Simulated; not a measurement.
# What other settings do to the phonons of Y2CO2 monolayer, part 2 of 2

Aim: a phonon run on Y2CO2 monolayer at the usual settings, then tests of other inputs against it.

DFT PBEsol, scalar-relativistic, plane waves, PAW.

So far, highest frequency on the path or at a solved wavevector (cm⁻¹): step 3 (the dispersion) 537.

## Step 4: Test: a typed displacement of 0.3 Å

The change under test: a typed displacement of 0.3 Å. A short step drowns in force noise and a long one picks up anharmonic terms. Against the base run the input also has finite displacements, to which this key belongs, in place of linear response, in the unit cell and a cap on SCF iterations.

Contents of input.yaml:

```yaml
crystal:
  lattice:
    - [3.4918345012, 0.0, 0.0]
    - [-1.7459172506, 3.0240173839, 0.0]
    - [0.0, 0.0, 33.7051500373]
  atoms:
    - { symbol: C, position: [0.0, 0.0, 0.2966905648] }
    - { symbol: "Y", position: [0.3333333333, 0.6666666667, 0.348549838] }
    - { symbol: "Y", position: [0.6666666667, 0.3333333333, 0.2448312916] }
    - { symbol: O, position: [0.6666666667, 0.3333333333, 0.3706638186] }
    - { symbol: O, position: [0.3333333333, 0.6666666667, 0.222717311] }
  periodic: [true, true, false]
kpoints:
  mp_grid: { grid: [12, 12, 1] }
hamiltonian:
  xc: pbesol
scf:
  occupations: { method: methfessel_paxton, width: 0.15 }
  max_iter: 50
output:
  eigenvalues: true
phonons:
  method: fd
  supercell: [1, 1, 1]
  amplitude: 0.3
```

Command:

```console
> dft run input.yaml --threads 8 --pin off --max-ram 14336MiB --backend cpu --events-out ev --progress --plain --runs-dir out
```

Numbers of over 12 decimals in the logs are rounded to 6 here.

What it wrote:

```text
[...]
Crystal: 5 atoms, lattice volume = 355.905 Å³
Basis set: ecut = 420 eV, 6923 PW (Γ), exchange–correlation on 48×48×480 points (8 copies of the dense FFT grid, shifted against one another)
Bands: 24, of which v1, the nominal top of the filled ones, is band 19 counted from 1 (18 counted from 0)
Symmetry: 12 space group operations
k-points: 19 of 144
[...]
SCF iter   1: F=—  HF=-8962.074660 eV  |F-HF|=—  |Δ(HF+E_count)|=         —  Δρ=5.78e-3  dr2=1.94e-1  ethr=1.77e-3  ⟨swp⟩=10.2  Hψ=3180  notcnv=0
[...]
SCF iter  10: F=-8962.029681 eV  HF=-8962.029681 eV  |F-HF|=4.56e-9  |Δ(HF+E_count)|=   4.96e-8  S|Δr|=    0.00e0  Δρ=3.01e-7  dr2=2.98e-10  ethr=2.63e-12  ⟨swp⟩=14.0  Hψ=3108  notcnv=0
SCF 1 converged in 10 iterations: F = -8962.029681 eV  dr2 = 2.98e-10
[...]
Symmetry: 2 space group operations
k-points: 43 of 144 (time reversal used)
[...]
iter 1 solved again at ethr=7.14e-4 eV; its pass at ethr=3.10e-3 eV (dr2=2.71e-1 eV) is discarded
SCF iter   1: F=—  HF=-8961.969793 eV  |F-HF|=—  |Δ(HF+E_count)|=         —  Δρ=9.21e-3  dr2=2.90e-1  ethr=7.14e-4  ⟨swp⟩=1.4  Hψ=9604  notcnv=0  defer=4
eigensolver tolerance schedule calibrated: the retry pair's looser diagonalisation under-reported the residual by θ = 0.06 (0.10/decade); ethr = c·dr2/N_el runs at the constant in force after the calibration composes with the one it found (an armed cap, an earlier calibration), c = 9.6e-2
[...]
SCF iter   2: F=—  HF=-8961.890615 eV  |F-HF|=—  |Δ(HF+E_count)|=   7.92e-2  S|Δr|=    0.00e0  Δρ=5.01e-3  dr2=7.25e-2  ethr=7.14e-4  ⟨swp⟩=2.6  Hψ=1849  notcnv=0  defer=4
[...]
SCF iter  12: F=-8961.878303 eV  HF=-8961.878303 eV  |F-HF|=6.15e-10  |Δ(HF+E_count)|=   3.15e-9  S|Δr|=    0.00e0  Δρ=8.31e-8  dr2=2.16e-11  ethr=1.00e-12  ⟨swp⟩=6.6  Hψ=4799  notcnv=0
SCF 2 converged in 12 iterations: F = -8961.878303 eV  dr2 = 2.16e-11
Symmetry: 6 space group operations
k-points: 19 of 144 (time reversal used)
[...]
SCF iter  14: F=-8961.692668 eV  HF=-8961.692668 eV  |F-HF|=2.40e-10  |Δ(HF+E_count)|=  6.75e-10  S|Δr|=    0.00e0  Δρ=5.75e-8  dr2=5.31e-11  ethr=1.00e-12  ⟨swp⟩=5.9  Hψ=1925  notcnv=0
SCF 3 converged in 14 iterations: F = -8961.692668 eV  dr2 = 5.31e-11
[...]
SCF iter  12: F=-8961.692668 eV  HF=-8961.692668 eV  |F-HF|=5.84e-10  |Δ(HF+E_count)|=   2.73e-8  S|Δr|=    0.00e0  Δρ=1.11e-7  dr2=5.98e-11  ethr=1.00e-12  ⟨swp⟩=5.4  Hψ=2679  notcnv=0
SCF 4 converged in 12 iterations: F = -8961.692668 eV  dr2 = 5.98e-11
[...]
SCF iter  14: F=-8961.379947 eV  HF=-8961.379947 eV  |F-HF|=2.91e-11  |Δ(HF+E_count)|=  3.17e-10  S|Δr|=    0.00e0  Δρ=7.48e-8  dr2=5.93e-11  ethr=1.00e-12  ⟨swp⟩=5.0  Hψ=3820  notcnv=0
SCF 5 converged in 14 iterations: F = -8961.379947 eV  dr2 = 5.93e-11
SCF iter   1: F=—  HF=-8961.883093 eV  |F-HF|=—  |Δ(HF+E_count)|=         —  Δρ=1.54e-2  dr2=1.45e0  ethr=3.10e-3  ⟨swp⟩=15.1  Hψ=8870  notcnv=0  defer=7
[...]
SCF 6 converged in 14 iterations: F = -8961.744025 eV  dr2 = 7.85e-11
[...]
SCF 7 converged in 14 iterations: F = -8961.369473 eV  dr2 = 2.41e-11
[...]
SCF 8 converged in 14 iterations: F = -8961.656870 eV  dr2 = 5.03e-12
the harmonic batch is solved at displacements of 0.01875 Å and a dr2 threshold of 1.0e-9 eV too, to whose constants those of the typed 0.3 Å and 1.0e-9 eV are held (scf.occupations.method, Limitations)
[...]
SCF 9 converged in 10 iterations: F = -8962.029681 eV  dr2 = 2.98e-10
[...]
SCF 10 converged in 9 iterations: F = -8962.029088 eV  dr2 = 4.07e-11
[...]
SCF 11 converged in 12 iterations: F = -8962.028414 eV  dr2 = 2.40e-11
[...]
SCF 12 converged in 11 iterations: F = -8962.028414 eV  dr2 = 7.78e-11
[...]
SCF 13 converged in 10 iterations: F = -8962.027979 eV  dr2 = 3.56e-11
[...]
SCF 14 converged in 11 iterations: F = -8962.028064 eV  dr2 = 4.15e-11
[...]
SCF 15 converged in 11 iterations: F = -8962.027864 eV  dr2 = 5.50e-11
[...]
SCF iter  10: F=-8962.027933 eV  HF=-8962.027933 eV  |F-HF|=4.89e-10  |Δ(HF+E_count)|=   5.49e-9  S|Δr|=    0.00e0  Δρ=1.39e-7  dr2=6.60e-11  ethr=1.00e-12  ⟨swp⟩=7.3  Hψ=5451  notcnv=0
SCF 16 converged in 10 iterations: F = -8962.027933 eV  dr2 = 6.60e-11
WARN: the harmonic batch is taken at displacements of 0.01875 Å and a dr2 threshold of 1.0e-9 eV from here on, in place of the typed 0.3 Å and 1.0e-9 eV, a step that its levels, its solves or its constants may not bear out (scf.occupations.method, Limitations); of what is allowed (1 % of a squared frequency or a pattern's product, and what the solves leave) the two part by 26.43
[...]
SCF iter   1: F=—  HF=-8962.074660 eV  |F-HF|=—  |Δ(HF+E_count)|=         —  Δρ=5.78e-3  dr2=1.94e-1  ethr=1.77e-3  ⟨swp⟩=10.2  Hψ=3180  notcnv=0
[...]
SCF iter  10: F=-8962.029681 eV  HF=-8962.029681 eV  |F-HF|=4.58e-9  |Δ(HF+E_count)|=   4.96e-8  S|Δr|=    0.00e0  Δρ=3.01e-7  dr2=2.98e-10  ethr=2.31e-12  ⟨swp⟩=10.4  Hψ=3304  notcnv=0
SCF 17 converged in 10 iterations: F = -8962.029681 eV  dr2 = 2.98e-10
[...]
SCF iter   9: F=-8962.029533 eV  HF=-8962.029533 eV  |F-HF|=8.55e-11  |Δ(HF+E_count)|=   1.39e-9  S|Δr|=    0.00e0  Δρ=4.44e-8  dr2=9.34e-12  ethr=1.00e-12  ⟨swp⟩=6.4  Hψ=4551  notcnv=0
SCF 18 converged in 9 iterations: F = -8962.029533 eV  dr2 = 9.34e-12
[...]
SCF iter  11: F=-8962.029365 eV  HF=-8962.029365 eV  |F-HF|=1.10e-9  |Δ(HF+E_count)|=   1.65e-9  S|Δr|=    0.00e0  Δρ=1.13e-7  dr2=6.95e-11  ethr=1.00e-12  ⟨swp⟩=4.8  Hψ=2351  notcnv=0
SCF 19 converged in 11 iterations: F = -8962.029365 eV  dr2 = 6.95e-11
[...]
SCF iter  10: F=-8962.029365 eV  HF=-8962.029365 eV  |F-HF|=1.09e-10  |Δ(HF+E_count)|=  8.37e-10  S|Δr|=    0.00e0  Δρ=6.37e-8  dr2=4.01e-11  ethr=1.00e-12  ⟨swp⟩=6.3  Hψ=2083  notcnv=0
SCF 20 converged in 10 iterations: F = -8962.029365 eV  dr2 = 4.01e-11
[...]
SCF iter  10: F=-8962.029261 eV  HF=-8962.029261 eV  |F-HF|=8.37e-11  |Δ(HF+E_count)|=   2.56e-9  S|Δr|=    0.00e0  Δρ=5.60e-8  dr2=9.13e-12  ethr=1.00e-12  ⟨swp⟩=7.0  Hψ=5029  notcnv=0
SCF 21 converged in 10 iterations: F = -8962.029261 eV  dr2 = 9.13e-12
[...]
SCF iter  10: F=-8962.029272 eV  HF=-8962.029272 eV  |F-HF|=5.82e-11  |Δ(HF+E_count)|=   2.34e-9  S|Δr|=    0.00e0  Δρ=5.51e-8  dr2=1.98e-11  ethr=1.00e-12  ⟨swp⟩=6.9  Hψ=4929  notcnv=0
SCF 22 converged in 10 iterations: F = -8962.029272 eV  dr2 = 1.98e-11
[...]
SCF iter  10: F=-8962.029231 eV  HF=-8962.029231 eV  |F-HF|=2.49e-10  |Δ(HF+E_count)|=  6.22e-10  S|Δr|=    0.00e0  Δρ=1.09e-7  dr2=5.87e-11  ethr=1.00e-12  ⟨swp⟩=6.9  Hψ=5127  notcnv=0
SCF 23 converged in 10 iterations: F = -8962.029231 eV  dr2 = 5.87e-11
[...]
SCF iter  10: F=-8962.029240 eV  HF=-8962.029240 eV  |F-HF|=1.35e-10  |Δ(HF+E_count)|=  6.75e-10  S|Δr|=    0.00e0  Δρ=8.99e-8  dr2=3.60e-11  ethr=1.00e-12  ⟨swp⟩=6.4  Hψ=4855  notcnv=0
SCF 24 converged in 10 iterations: F = -8962.029240 eV  dr2 = 3.60e-11
the harmonic batch is taken at displacements of 0.009375 Å and a dr2 threshold of 8.8e-10 eV from here on, in place of 0.01875 Å and 1.0e-9 eV, a step that its levels, its solves or its constants may not bear out (scf.occupations.method, Limitations); of what is allowed (1 % of a squared frequency or a pattern's product, and what the solves leave) the two part by 0.07
SCF converged after 10 iterations
[...]
Free energy (F): -8962.029681 eV
[...]
Internal energy: -8962.025158 eV  (E = F + TS)
E sigma→0 (E₀):  -8962.028551 eV
Entropy (-TS):   -0.004523 eV (-0.905 meV/atom)
Fermi energy:    -5.790379 eV
[...]
--- Forces (eV/Å), atoms counted from 1 ---
  atom   1  C      0.00000000     0.00000000     0.00000000
  atom   2  Y     -0.00000000    -0.00000000    -0.00007806
  atom   3  Y     -0.00000000     0.00000000     0.00007806
  atom   4  O      0.00000000     0.00000000     0.00004192
  atom   5  O      0.00000000    -0.00000000    -0.00004192
  max |Σ_I F_I| component: 3.70e-17 eV/Å
--- Band table (eV; the first three rows and the last of 19) ---
  k-point 0: bands = [... 15 lower, -8.8272, -8.3282, -6.1056, -4.5995, -4.5995, -1.4248 (-1.4248°), -1.1058 (-1.1059°), -0.8103, ... 1 higher]
  k-point 1: bands = [... 15 lower, -8.6337, -8.2905, -5.9882, -4.9535, -4.7089, -1.4116 (-1.4116°), -1.0071 (-1.0072°), -0.7841, ... 1 higher]
  k-point 2: bands = [... 15 lower, -8.4477, -8.1798, -5.7891, -5.7123, -4.9598, -1.5383 (-1.5383°), -0.8280, -0.6554, ... 1 higher]
  k-point 18: bands = [... 15 lower, -7.9810, -7.9810, -6.5649, -6.5649, -6.5595, -1.7581, -0.8426, -0.2611, ... 1 higher]
  ° read free of the cell's end (the report's vacuum.weakly_bound_levels)
--- Phonons: 7 displaced members + reference (amplitude 0.009375 Å, Σ member SCF iterations 70) ---
  symmetry images taken by strict's conditions (phonons.symmetry_images: auto; settled by no image being taken that strict refuses)
  ASR residual: 7.274e-4 → 0.000e0 eV/Å²; symmetrization residual: 2.572e-4 eV/Å²
  largest component of a force at the reference: 7.8e-5 eV/Å
  ASR residual per site (eV/Å²): 7.27e-4 3.19e-4 3.19e-4 2.41e-4 2.41e-4
[...]
```

Elapsed: 83 s, on 8 threads of Arm Neoverse V2, shared host; peak memory 1 GiB.

Numbers from this step:

```
sum-rule residual before enforcement                    : 7.27e-4 eV/Å²
highest optical mode at the zone centre (no LO-TO term) : 444.0 cm⁻¹
lowest optical zone-centre mode                         : 65.23 cm⁻¹
```

Patterns of degenerate modes are one choice out of their space. Modes at Γ, with each element's share of the kinetic energy:

| mode | frequency (cm⁻¹) | symmetry | C % | Y % | O % |
| --- | --- | --- | --- | --- | --- |
| 1 | 0.0 | acoustic | 5 | 80 | 14 |
| 2 | 0.0 | acoustic | 5 | 80 | 14 |
| 3 | 0.0 | acoustic | 5 | 80 | 14 |
| 4 | 65.2 | Eg | 0 | 86 | 14 |
| 5 | 65.2 | Eg | 0 | 86 | 14 |
| 6 | 105.8 | A1g | 0 | 86 | 14 |
| 7 | 280.3 | Eu | 93 | 7 | 0 |
| 8 | 280.3 | Eu | 93 | 7 | 0 |
| 9 | 396.9 | A2u | 52 | 18 | 31 |
| 10 | 419.7 | A1g | 0 | 14 | 86 |
| 11 | 429.8 | Eg | 0 | 14 | 86 |
| 12 | 429.8 | Eg | 0 | 14 | 86 |
| 13 | 436.5 | A2u | 43 | 2 | 55 |
| 14 | 444.0 | Eu | 2 | 13 | 85 |
| 15 | 444.0 | Eu | 2 | 13 | 85 |

With finite displacements and a typed displacement of 0.3 Å in place of linear response, the modes at Γ move by up to 0.1 cm⁻¹. The program judged the typed step too long and went on with 0.009375 Å, as its log says.

## Step 5: Test: cold smearing 0.2 eV

The change under test: cold smearing 0.2 eV. Smearing changes how the states near the Fermi level or the gap screen a displacement. Against the base run the input also has a 2×2×1 q mesh.

input.yaml, the sections that differ from step 4:

```yaml
scf:
  occupations: { method: cold, width: 0.2 }
phonons:
  method: dfpt
  qmesh: [2, 2, 1]
  temperatures: { t_max: 1000, t_step: 50 }
  qpath:
    path:
      - [0.0, 0.0, 0.0]
      - [0.5, 0.0, 0.0]
      - [0.33333333, 0.33333333, 0.0]
      - [0.0, 0.0, 0.0]
    npoints: 10
# crystal, kpoints, hamiltonian, output: as in step 4
```

What it wrote:

```text
[...]
Crystal: 5 atoms, lattice volume = 355.905 Å³
Basis set: ecut = 420 eV, 6923 PW (Γ), exchange–correlation on 48×48×480 points (8 copies of the dense FFT grid, shifted against one another)
Bands: 24, of which v1, the nominal top of the filled ones, is band 19 counted from 1 (18 counted from 0)
Symmetry: 12 space group operations
k-points: 19 of 144 (irreducible under 6 space group operations, time reversal used)
[...]
SCF iter   1: F=—  HF=-8962.073604 eV  |F-HF|=—  |Δ(HF+E_count)|=         —  Δρ=5.72e-3  dr2=1.84e-1  ethr=1.77e-3  ⟨swp⟩=9.9  Hψ=3090  notcnv=0
[...]
SCF iter  12: F=-8962.030750 eV  HF=-8962.030750 eV  |F-HF|=5.28e-11  |Δ(HF+E_count)|=  2.40e-10  S|Δr|=    0.00e0  Δρ=1.28e-8  dr2=5.02e-13  ethr=1.00e-12  ⟨swp⟩=14.3  Hψ=3379  notcnv=0
SCF 1 converged in 12 iterations: F = -8962.030750 eV  dr2 = 5.02e-13
[...]
SCF converged after 12 iterations
[...]
Free energy (F): -8962.030750 eV
[...]
Internal energy: -8962.030904 eV  (E = F + TS)
E sigma→0 (E₀):  -8962.030801 eV
Entropy (-TS):   0.000154 eV (0.031 meV/atom)
Fermi energy:    -5.779069 eV
[...]
--- Band table (eV; the first three rows and the last of 19) ---
  k-point 0: bands = [... 15 lower, -8.8232, -8.3259, -6.0975, -4.5777, -4.5777, -1.4182 (-1.4182°), -1.0981 (-1.0981°), -0.8089, ... 1 higher]
  k-point 1: bands = [... 15 lower, -8.6309, -8.2882, -5.9801, -4.9319, -4.6872, -1.4032 (-1.4032°), -1.0018 (-1.0019°), -0.7818, ... 1 higher]
  k-point 2: bands = [... 15 lower, -8.4448, -8.1776, -5.7797, -5.6921, -4.9381, -1.5288 (-1.5288°), -0.8210, -0.6511, ... 1 higher]
  k-point 18: bands = [... 15 lower, -7.9783, -7.9783, -6.5498, -6.5486, -6.5486, -1.7518, -0.8360, -0.2518, ... 1 higher]
  ° read free of the cell's end (the report's vacuum.weakly_bound_levels)
[...]
ASR residual: 2.753e-5 → 0.000e0 eV/Å²; symmetrization residual: 7.004e-6 eV/Å²
[...]
ASR residual per site (eV/Å²): 2.75e-5 3.72e-6 4.39e-6 1.05e-5 9.62e-6
[...]
--- Phonons (arbitrary-q DFPT): 2 irreducible q on the 2×2×1 mesh ---
[...]
interpolated dispersion: 31 rows × 15 modes
[...]
```

Wall time 2 min (8 threads); peak memory 1.8 GiB; 15 min of CPU time.

Numbers from this step:

```yaml
sum_rule_residual_before_enforcement: 2.75e-5 eV/Å²
highest_frequency_on_the_path_or_at_a_solved_wavevector: 537.4 cm⁻¹
mean_frequency: 282.3 cm⁻¹
highest_optical_mode_at_the_zone_centre_no_lo_to_term: 444.8 cm⁻¹
lowest_optical_zone_centre_mode: 65.49 cm⁻¹
lowest_mode_on_the_q_mesh_acoustic_modes_at_gamma_apart: 65.49 cm⁻¹
zero_point_energy_per_atom: 52.5 meV
heat_capacity_at_300_k: 20.88 J/(mol atoms K)
vibrational_entropy_at_300_k: 24.47 J/(mol atoms K)
edges_of_the_widest_gap_between_branches_on_path_and_mesh: 279.5, 363.1 cm⁻¹
```

Frequencies (cm⁻¹) solved at each irreducible wavevector; negative means imaginary. Frequencies by wavevector, by row:

```
q in reciprocal lattice units  star  mode 1  mode 2  mode 3  mode 4  mode 13  mode 14  mode 15
                        0 0 0     1       0       0       0    65.5    437.7    444.8    444.8
                     0 -0.5 0     3    71.7   101.2   125.4     134    426.1    506.3    537.4
```

Patterns of degenerate modes are one choice out of their space. Modes at Γ, with each element's share of the kinetic energy:

| mode | frequency (cm⁻¹) | symmetry | C % | Y % | O % |
| --- | --- | --- | --- | --- | --- |
| 1 | 0.0 | acoustic | 5 | 80 | 14 |
| 2 | 0.0 | acoustic | 5 | 80 | 14 |
| 3 | 0.0 | acoustic | 5 | 80 | 14 |
| 4 | 65.5 | Eg | 0 | 86 | 14 |
| 5 | 65.5 | Eg | 0 | 86 | 14 |
| 6 | 106.9 | A1g | 0 | 86 | 14 |
| 7 | 279.5 | Eu | 93 | 7 | 0 |
| 8 | 279.5 | Eu | 93 | 7 | 0 |
| 9 | 401.9 | A2u | 44 | 19 | 38 |
| 10 | 419.8 | A1g | 0 | 14 | 86 |
| 11 | 432.6 | Eg | 0 | 14 | 86 |
| 12 | 432.6 | Eg | 0 | 14 | 86 |
| 13 | 437.7 | A2u | 51 | 1 | 48 |
| 14 | 444.8 | Eu | 2 | 13 | 85 |
| 15 | 444.8 | Eu | 2 | 13 | 85 |

With cold smearing 0.2 eV the modes at Γ move by up to 5.0 cm⁻¹.

## Step 6: Test: Fermi-Dirac smearing 0.025 eV

The change under test: Fermi-Dirac smearing 0.025 eV. Smearing changes how the states near the Fermi level or the gap screen a displacement. Against the base run the input also has a 2×2×1 q mesh.

Changes to input.yaml since step 5:

```diff
@@ -17,3 +17,3 @@
 scf:
-  occupations: { method: cold, width: 0.2 }
+  occupations: { method: fermi_dirac, width: 0.025 }
 output:
```

What it wrote:

```text
[...]
Crystal: 5 atoms, lattice volume = 355.905 Å³
Basis set: ecut = 420 eV, 6923 PW (Γ), exchange–correlation on 48×48×480 points (8 copies of the dense FFT grid, shifted against one another)
Bands: 24, of which v1, the nominal top of the filled ones, is band 19 counted from 1 (18 counted from 0)
Symmetry: 12 space group operations
k-points: 19 of 144 (irreducible under 6 space group operations, time reversal used)
[...]
SCF iter   1: F=—  HF=-8962.076508 eV  |F-HF|=—  |Δ(HF+E_count)|=         —  Δρ=5.79e-3  dr2=1.95e-1  ethr=1.77e-3  ⟨swp⟩=12.1  Hψ=3348  notcnv=0
[...]
SCF iter  12: F=-8962.031898 eV  HF=-8962.031898 eV  |F-HF|=3.09e-11  |Δ(HF+E_count)|=  5.38e-10  Δρ=3.88e-8  dr2=5.44e-12  ethr=1.00e-12  ⟨swp⟩=13.8  Hψ=3384  notcnv=0
SCF 1 converged in 12 iterations: F = -8962.031898 eV  dr2 = 5.44e-12
[...]
SCF converged after 12 iterations
Free energy (F): -8962.031898 eV
[...]
Internal energy: -8962.020739 eV  (E = F + TS)
E sigma→0 (E₀):  -8962.026318 eV
Entropy (-TS):   -0.011159 eV (-2.232 meV/atom)
Fermi energy:    -5.785191 eV
[...]
--- Band table (eV; the first three rows and the last of 19) ---
  k-point 0: bands = [... 15 lower, -8.8264, -8.3279, -6.1035, -4.5936, -4.5936, -1.4234 (-1.4234°), -1.1040 (-1.1040°), -0.8100, ... 1 higher]
  k-point 1: bands = [... 15 lower, -8.6332, -8.2902, -5.9861, -4.9477, -4.7031, -1.4098 (-1.4098°), -1.0059 (-1.0060°), -0.7837, ... 1 higher]
  k-point 2: bands = [... 15 lower, -8.4472, -8.1795, -5.7866, -5.7070, -4.9540, -1.5362 (-1.5362°), -0.8265, -0.6545, ... 1 higher]
  k-point 18: bands = [... 15 lower, -7.9805, -7.9805, -6.5607, -6.5607, -6.5570, -1.7568, -0.8412, -0.2590, ... 1 higher]
  ° read free of the cell's end (the report's vacuum.weakly_bound_levels)
[...]
ASR residual: 1.466e-4 → 0.000e0 eV/Å²; symmetrization residual: 8.253e-5 eV/Å²
[...]
ASR residual per site (eV/Å²): 1.47e-4 2.41e-5 2.68e-5 3.95e-5 3.70e-5
[...]
--- Phonons (arbitrary-q DFPT): 2 irreducible q on the 2×2×1 mesh ---
[...]
interpolated dispersion: 31 rows × 15 modes
[...]
```

Wall time 2.1 min (8 threads); peak memory 1.8 GiB; 16 min of CPU time.

Numbers from this step:

```
sum-rule residual before enforcement                       : 1.47e-4 eV/Å²
highest frequency on the path or at a solved wavevector    : 536.7 cm⁻¹
mean frequency                                             : 282.8 cm⁻¹
highest optical mode at the zone centre (no LO-TO term)    : 444.2 cm⁻¹
lowest optical zone-centre mode                            : 65.25 cm⁻¹
lowest mode on the q mesh (acoustic modes at Γ apart)      : 65.25 cm⁻¹
zero-point energy per atom                                 : 52.6 meV
heat capacity at 300 K                                     : 20.87 J/(mol atoms K)
vibrational entropy at 300 K                               : 24.38 J/(mol atoms K)
edges of the widest gap between branches, on path and mesh : 281.1, 363.5 cm⁻¹
```

Frequencies (cm⁻¹) solved at each irreducible wavevector; negative means imaginary. Frequencies by wavevector, by row:

```csv
q in reciprocal lattice units,star,mode 1,mode 2,mode 3,mode 4,mode 13,mode 14,mode 15
0 0 0,1,0,0,0,65.2,434.7,444.2,444.2
0 -0.5 0,3,69.4,99.9,125.5,135,425.1,505.4,536.7
```

Patterns of degenerate modes are one choice out of their space. Modes at Γ, with each element's share of the kinetic energy:

```csv
mode,frequency (cm⁻¹),symmetry,C %,Y %,O %
1,0.0,acoustic,5,80,14
2,0.0,acoustic,5,80,14
3,0.0,acoustic,5,80,14
4,65.2,Eg,0,86,14
5,65.2,Eg,0,86,14
6,101.8,A1g,0,87,13
7,281.1,Eu,93,7,0
8,281.1,Eu,93,7,0
9,390.4,A2u,59,17,24
10,418.3,A1g,0,13,87
11,428.6,Eg,0,14,86
12,428.6,Eg,0,14,86
13,434.7,A2u,36,3,61
14,444.2,Eu,2,13,85
15,444.2,Eu,2,13,85
```

With Fermi-Dirac smearing 0.025 eV the modes at Γ move by up to 6.5 cm⁻¹.

## Step 7: Outcome

```yaml
highest_optical_mode_at_the_zone_centre_no_lo_to_term_base: 444 cm⁻¹
lowest_optical_zone_centre_mode_base: 65.2 cm⁻¹
highest_optical_mode_at_the_zone_centre_no_lo_to_term_a_typed_displacement_of_0p3_a: 444 cm⁻¹
lowest_optical_zone_centre_mode_a_typed_displacement_of_0p3_a: 65.2 cm⁻¹
highest_optical_mode_at_the_zone_centre_no_lo_to_term_cold_smearing_0p2_ev: 445 cm⁻¹
lowest_optical_zone_centre_mode_cold_smearing_0p2_ev: 65.5 cm⁻¹
highest_optical_mode_at_the_zone_centre_no_lo_to_term_fermi_dirac_smearing_0p025_ev: 444 cm⁻¹
lowest_optical_zone_centre_mode_fermi_dirac_smearing_0p025_ev: 65.2 cm⁻¹
```

In words: Of the tests that ran, the largest move (6.5 cm⁻¹) comes with Fermi-Dirac smearing 0.025 eV. With finite displacements and a typed displacement of 0.3 Å in place of linear response, the modes at Γ move by up to 0.1 cm⁻¹. The program judged the typed step too long and went on with 0.009375 Å, as its log says. With cold smearing 0.2 eV the modes at Γ move by up to 5.0 cm⁻¹. With Fermi-Dirac smearing 0.025 eV the modes at Γ move by up to 6.5 cm⁻¹. With no gap, or one that is small against the smearing, the frequencies hang on the k mesh and the smearing, most of all near Kohn anomalies. In a sheet or slab the interpolated bending branch near Γ is rough, since the rotational sum rule isn't imposed. The starting cell was built on a prototype and not taken from a measurement. These are harmonic frequencies at zero temperature: anharmonic shifts, linewidths and thermal expansion are left out.

[Logs are printed without paths, hosts, clocks, repeated set-up lines and the standing remarks that a program may print on its own settings, such as how far it seeks lower states.]

[Hosts, paths, dates, database ids (printed as entryN), source tags and the programs' standing remarks are cut or masked in the printed files.]
